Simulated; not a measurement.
# I(V) of Zn(0001) / 5.0 Å / 3 layers Re(0001) / 4.5 Å / Zn(0001), part 2 of 2

Aim: the current through Zn(0001) / 5.0 Å / 3 layers Re(0001) / 4.5 Å / Zn(0001) against voltage, with the density solved under bias.

unnamed code; plane-wave DFT, PBE, PAW files; density and current solved under bias between two reservoirs (Landauer), atoms on ideal sites; PAW set soft_1.

So far. Step 2 (With a voltage probe of 50 meV): The biased cycles converged, and the potential of a lead differs from one period to the next by at most 58 meV, more than the few hundredths of an eV wanted.

## (3) Coherent transport alone

The probe is taken away, which leaves coherent transport: elastic scattering and the film's resonances stay, the loss of phase and energy in the film goes, and states bound in the film are filled by rule, by the side they lie on.

Input file input.yaml:

```yaml
crystal:
  lattice:
    - [2.6648, 0.0, 0.0]
    - [-1.3324, 2.307784496, 0.0]
    - [0.0, 0.0, 72.8055011753]
  atoms:
    - { symbol: Zn, position: [0.3333333333, 0.6666666667, 0.0961465808] }
    - { symbol: Zn, position: [0.6666666667, 0.3333333333, 0.1301186016] }
    - { symbol: Zn, position: [0.3333333333, 0.6666666667, 0.1640906224] }
    - { symbol: Zn, position: [0.6666666667, 0.3333333333, 0.1980626432] }
    - { symbol: Zn, position: [0.3333333333, 0.6666666667, 0.232034664] }
    - { symbol: Zn, position: [0.6666666667, 0.3333333333, 0.2660066848] }
    - { symbol: Zn, position: [0.3333333333, 0.6666666667, 0.2999787056] }
    - { symbol: Zn, position: [0.6666666667, 0.3333333333, 0.3339507264] }
    - { symbol: Zn, position: [0.3333333333, 0.6666666667, 0.3679227471] }
    - { symbol: Zn, position: [0.6666666667, 0.3333333333, 0.4018947679] }
    - { symbol: Re, position: [0.3333333333, 0.6666666667, 0.4705708971] }
    - { symbol: Re, position: [0.6666666667, 0.3333333333, 0.5034338065] }
    - { symbol: Re, position: [0.3333333333, 0.6666666667, 0.5362967158] }
    - { symbol: Zn, position: [0.6666666667, 0.3333333333, 0.5981052321] }
    - { symbol: Zn, position: [0.3333333333, 0.6666666667, 0.6320772529] }
    - { symbol: Zn, position: [0.6666666667, 0.3333333333, 0.6660492736] }
    - { symbol: Zn, position: [0.3333333333, 0.6666666667, 0.7000212944] }
    - { symbol: Zn, position: [0.6666666667, 0.3333333333, 0.7339933152] }
    - { symbol: Zn, position: [0.3333333333, 0.6666666667, 0.767965336] }
    - { symbol: Zn, position: [0.6666666667, 0.3333333333, 0.8019373568] }
    - { symbol: Zn, position: [0.3333333333, 0.6666666667, 0.8359093776] }
    - { symbol: Zn, position: [0.6666666667, 0.3333333333, 0.8698813984] }
    - { symbol: Zn, position: [0.3333333333, 0.6666666667, 0.9038534192] }
kpoints:
  mp_grid: { grid: [8, 8, 1] }
hamiltonian:
  xc: pbe
  pseudopotentials: { kind: paw, paw: { folder: soft_1 } }
scf:
  occupations: { method: fermi_dirac, width: 0.1 }
  max_iter: 80
output:
  current_voltage:
    leads: [[4, 6], [17, 19]]
    bias: [0.5]
    kmesh: [16, 16]
    de: 0.036
    electrode_ends: [9, 13]
  write_potential: true
  write_density: true
  volumetric_format: npy
```

On the command line:

```bash
$ dft run input.yaml --threads 4 --pin off --max-ram 15360MiB --backend cpu --events-out ev --progress --plain --runs-dir out
```

Numbers of over 12 decimals in the logs are rounded to 6 here.

The log of the run:

```text
[...]
Crystal: 23 atoms, lattice volume = 447.738 Å³
Basis set: ecut = 420 eV, 8937 PW (Γ)
Bands: 171, of which v1, the nominal top of the filled ones, is band 143 counted from 1 (142 counted from 0)
Symmetry: 6 space group operations
[...]
k-points: 10 of 64 (time reversal used)
[...]
SCF iter   1: F=—  HF=-98996.341655 eV  |F-HF|=—  |Δ(HF+E_count)|=         —  Δρ=7.15e-2  dr2=2.82e3  ethr=3.10e-3  ⟨swp⟩=8.5  Hψ=8251  notcnv=0  defer=51
[...]
SCF iter  12: F=-98985.274388 eV  HF=-98985.274388 eV  |F-HF|=1.27e-9  |Δ(HF+E_count)|=   3.27e-8  Δρ=1.89e-6  dr2=1.55e-8  ethr=3.51e-11  ⟨swp⟩=13.4  Hψ=6964  notcnv=0
SCF 1 converged in 12 iterations: F = -98985.274388 eV  dr2 = 1.55e-8
[...]
bias +0 V, iteration  1: dr2 5.88e-2 eV, mean Fermi level 8.8746 eV
bias +0 V, iteration  2: dr2 1.12e-3 eV, mean Fermi level 8.8691 eV
bias +0 V, iteration  3: dr2 1.25e-3 eV, mean Fermi level 8.8712 eV
bias +0 V, iteration  4: dr2 2.69e-5 eV, mean Fermi level 8.8706 eV
bias +0 V, iteration  5: dr2 2.55e-6 eV, mean Fermi level 8.8706 eV
bias +0 V, iteration  6: dr2 3.61e-7 eV, mean Fermi level 8.8706 eV
bias +0 V, iteration  7: dr2 1.52e-7 eV, mean Fermi level 8.8706 eV
bias +0 V, iteration  8: dr2 1.31e-8 eV, mean Fermi level 8.8706 eV
bias +0.5 V, iteration  1: dr2 7.75e1 eV, mean Fermi level 8.9381 eV
bias +0.5 V, iteration  2: dr2 1.85e1 eV, mean Fermi level 8.8894 eV
bias +0.5 V, iteration  3: dr2 1.66e0 eV, mean Fermi level 8.8623 eV
bias +0.5 V, iteration  4: dr2 1.25e0 eV, mean Fermi level 8.8865 eV
bias +0.5 V, iteration  5: dr2 2.04e-2 eV, mean Fermi level 8.8729 eV
bias +0.5 V, iteration  6: dr2 2.34e-3 eV, mean Fermi level 8.8730 eV
bias +0.5 V, iteration  7: dr2 6.93e-4 eV, mean Fermi level 8.8719 eV
bias +0.5 V, iteration  8: dr2 9.18e-5 eV, mean Fermi level 8.8718 eV
bias +0.5 V, iteration  9: dr2 2.21e-5 eV, mean Fermi level 8.8720 eV
bias +0.5 V, iteration 10: dr2 8.18e-6 eV, mean Fermi level 8.8720 eV
bias +0.5 V, iteration 11: dr2 4.74e-6 eV, mean Fermi level 8.8720 eV
bias +0.5 V, iteration 12: dr2 4.34e-8 eV, mean Fermi level 8.8720 eV
transmission: 153 of 1530 steps passed
transmission: 306 of 1530 steps passed
[...]
transmission: 1560 of 1560 steps passed
[...]
SCF converged after 12 iterations
Free energy (F): -98985.274388 eV
[...]
Internal energy: -98984.974909 eV  (E = F + TS)
E sigma→0 (E₀):  -98985.124648 eV
Entropy (-TS):   -0.299478 eV (-13.021 meV/atom)
Fermi energy:    8.876159 eV
[...]
--- Band table (eV; the first three rows and the last of 10) ---
  k-point 0: bands = [... 139 lower, 7.1133, 7.1133, 7.2451, 7.3636, 7.4234, 7.4234, 7.6424, 7.6424, ... 24 higher]
  k-point 1: bands = [... 139 lower, 6.5574, 6.9411, 7.1069, 7.5517, 7.6363, 7.7355, 7.9568, 8.0010, ... 24 higher]
  k-point 2: bands = [... 139 lower, 6.8601, 6.8742, 8.1266, 8.2044, 8.3122, 8.7271, 9.2119, 9.2843, ... 24 higher]
  k-point 9: bands = [... 139 lower, 9.1451, 9.1452, 9.1606, 9.1619, 9.8133, 10.2529, 10.2858, 10.2925, ... 24 higher]
--- Current–voltage curve ---
[...]
electrodes : end at 29.26 and 43.55 Å
  density    : 206 bands, filled at a thermal energy of 1.000e-1 eV; current at 300 K
[...]
At 0 V the conductance is 5.8602e-7 S, 9.5291e12 S/m².
  At 0.5 V, more electrons lie in bound states, which couple to no lead and are filled by their side, than have moved since 0 V: before a thin film that holds them the field can be low. See output.current_voltage.electrode_ends.
```

Run time: 4.9 min. Hardware: 4 threads of Arm Neoverse V1, shared host; peak memory 2.5 GiB.

This step gave:

- conductance at 0 V: 9.53e12 S/m²
- conductance at 0 V per cell: 0.007563 G₀
- current at 0.5 V: 3.23e-7 A
- voltage drop at 0.5 V: 0.4929 V
- I/V at the lowest positive bias, per cell: 0.008347 G₀

Cell area 6.150 Å². Current through one cell, I against bias:

| bias (V) | current through one cell, I (nA) |
| --- | --- |
| 0.000 | 0 |
| 0.500 | 323 |

Curves for up to five of the biases; the window between the two Fermi levels is ±V/2. Transmission per spin, zone mean against energy, zero at the mean Fermi level; read off at these points:

| energy (eV) | 0 V | 0.5 V |
| --- | --- | --- |
| -0.540 | - | 0.0240 |
| -0.504 | - | 0.0206 |
| -0.468 | - | 0.0186 |
| -0.432 | - | 0.0627 |
| -0.396 | - | 0.0130 |
| -0.360 | - | 0.0168 |
| -0.324 | - | 0.00903 |
| -0.288 | 0.0171 | 0.0401 |
| -0.252 | 0.00824 | 0.00706 |
| -0.216 | 0.00709 | 0.00602 |
| -0.180 | 0.00623 | 0.00545 |
| -0.144 | 0.00574 | 0.00540 |
| -0.108 | 0.00551 | 0.00607 |
| -0.072 | 0.00618 | 0.0112 |
| -0.036 | 0.00824 | 0.00410 |
| 0.000 | 0.00439 | 0.00433 |
| 0.036 | 0.00532 | 0.0118 |
| 0.072 | 0.0113 | 0.00516 |
| 0.108 | 0.0161 | 0.00568 |
| 0.144 | 0.00499 | 0.00581 |
| 0.180 | 0.0081 | 0.00716 |
| 0.216 | 0.00879 | 0.00962 |
| 0.252 | 0.0112 | 0.0147 |
| 0.288 | 0.0203 | 0.0249 |
| 0.324 | - | 0.0280 |
| 0.360 | - | 0.0263 |
| 0.396 | - | 0.0280 |
| 0.432 | - | 0.0492 |
| 0.468 | - | 0.0600 |
| 0.504 | - | 0.0716 |
| 0.540 | - | 0.0903 |

Table of open channels of the leads at 0 V, zone mean by energy, zero at the Fermi level:

| energy (eV) | channels left | channels right |
| --- | --- | --- |
| -0.288 | 0.730 | 0.730 |
| -0.252 | 0.730 | 0.730 |
| -0.216 | 0.730 | 0.730 |
| -0.180 | 0.730 | 0.730 |
| -0.144 | 0.730 | 0.730 |
| -0.108 | 0.684 | 0.684 |
| -0.072 | 0.684 | 0.684 |
| -0.036 | 0.684 | 0.684 |
| 0.000 | 0.660 | 0.660 |
| 0.036 | 0.660 | 0.660 |
| 0.072 | 0.660 | 0.660 |
| 0.108 | 0.660 | 0.660 |
| 0.144 | 0.637 | 0.637 |
| 0.180 | 0.637 | 0.637 |
| 0.216 | 0.637 | 0.637 |
| 0.252 | 0.602 | 0.602 |
| 0.288 | 0.566 | 0.566 |

Table of Hartree potential energy less that at 0 V, planar mean, 0.5 V by z:

| z (Å) | Hartree potential energy less that at 0 V, planar mean, 0.5 V (eV) |
| --- | --- |
| 0.0 | -0.00559 |
| 2.5 | 0.111 |
| 5.0 | 0.222 |
| 7.5 | 0.250 |
| 10.0 | 0.251 |
| 12.5 | 0.250 |
| 15.0 | 0.250 |
| 17.5 | 0.249 |
| 20.0 | 0.248 |
| 22.5 | 0.248 |
| 25.0 | 0.246 |
| 27.5 | 0.248 |
| 30.0 | 0.242 |
| 32.5 | 0.0286 |
| 35.0 | 0.00344 |
| 37.5 | -0.0689 |
| 40.0 | 0.0255 |
| 42.5 | -0.225 |
| 45.0 | -0.247 |
| 47.5 | -0.245 |
| 50.0 | -0.245 |
| 52.5 | -0.242 |
| 55.0 | -0.242 |
| 57.5 | -0.246 |
| 60.0 | -0.248 |
| 62.5 | -0.248 |
| 65.0 | -0.244 |
| 67.5 | -0.229 |
| 70.0 | -0.135 |
| 72.5 | -0.0197 |

The conductance at 0 V is 9.5e12 S/m², 37 % under the 1.5e13 S/m² of the last finished run.

## (4) Summary of results

```json
{
  "conductance at 0 V, with the probe": "1.5e13 S/m²",
  "current density at 0.5 V, with the probe": "9.23e12 A/m²",
  "voltage drop at 0.5 V, with the probe": "0.489 V"
}
```

**Reading.** With the voltage probe the junction passes 9.2e12 A/m² at 0.5 V and has a conductance of 1.5e13 S/m² at 0 V. With 0.012 G0 per surface cell the junction is in the tunnelling regime. 97.8 % of the bias falls between the cuts in the two leads at 0.5 V, the rest at the reservoirs. The leads' potential fails to repeat by up to 58 meV, more than the few hundredths of an eV wanted. On every other k-point the current with the probe differs by up to 30 % (at 0.5 V), so the mesh isn't converged. On every other k-point the current without the probe differs by up to 78 % (at 0.5 V), so these currents give the order of magnitude alone. With the voltage probe the current at 0.5 V is 1.75 times that of coherent transport alone, a difference no larger than the currents' own change on the half mesh. Spin-orbit coupling is left out, which matters for Re. Re(0001) is compressed by 3.5 % in plane to fit Zn(0001), at its own atomic volume.

[Logs are printed without paths, hosts, clocks, repeated set-up lines and the standing remarks that a program may print on its own settings, such as how far it seeks lower states.]

[Hosts, paths, dates, database ids (printed as entryN), source tags and the programs' standing remarks are cut or masked in the printed files.]
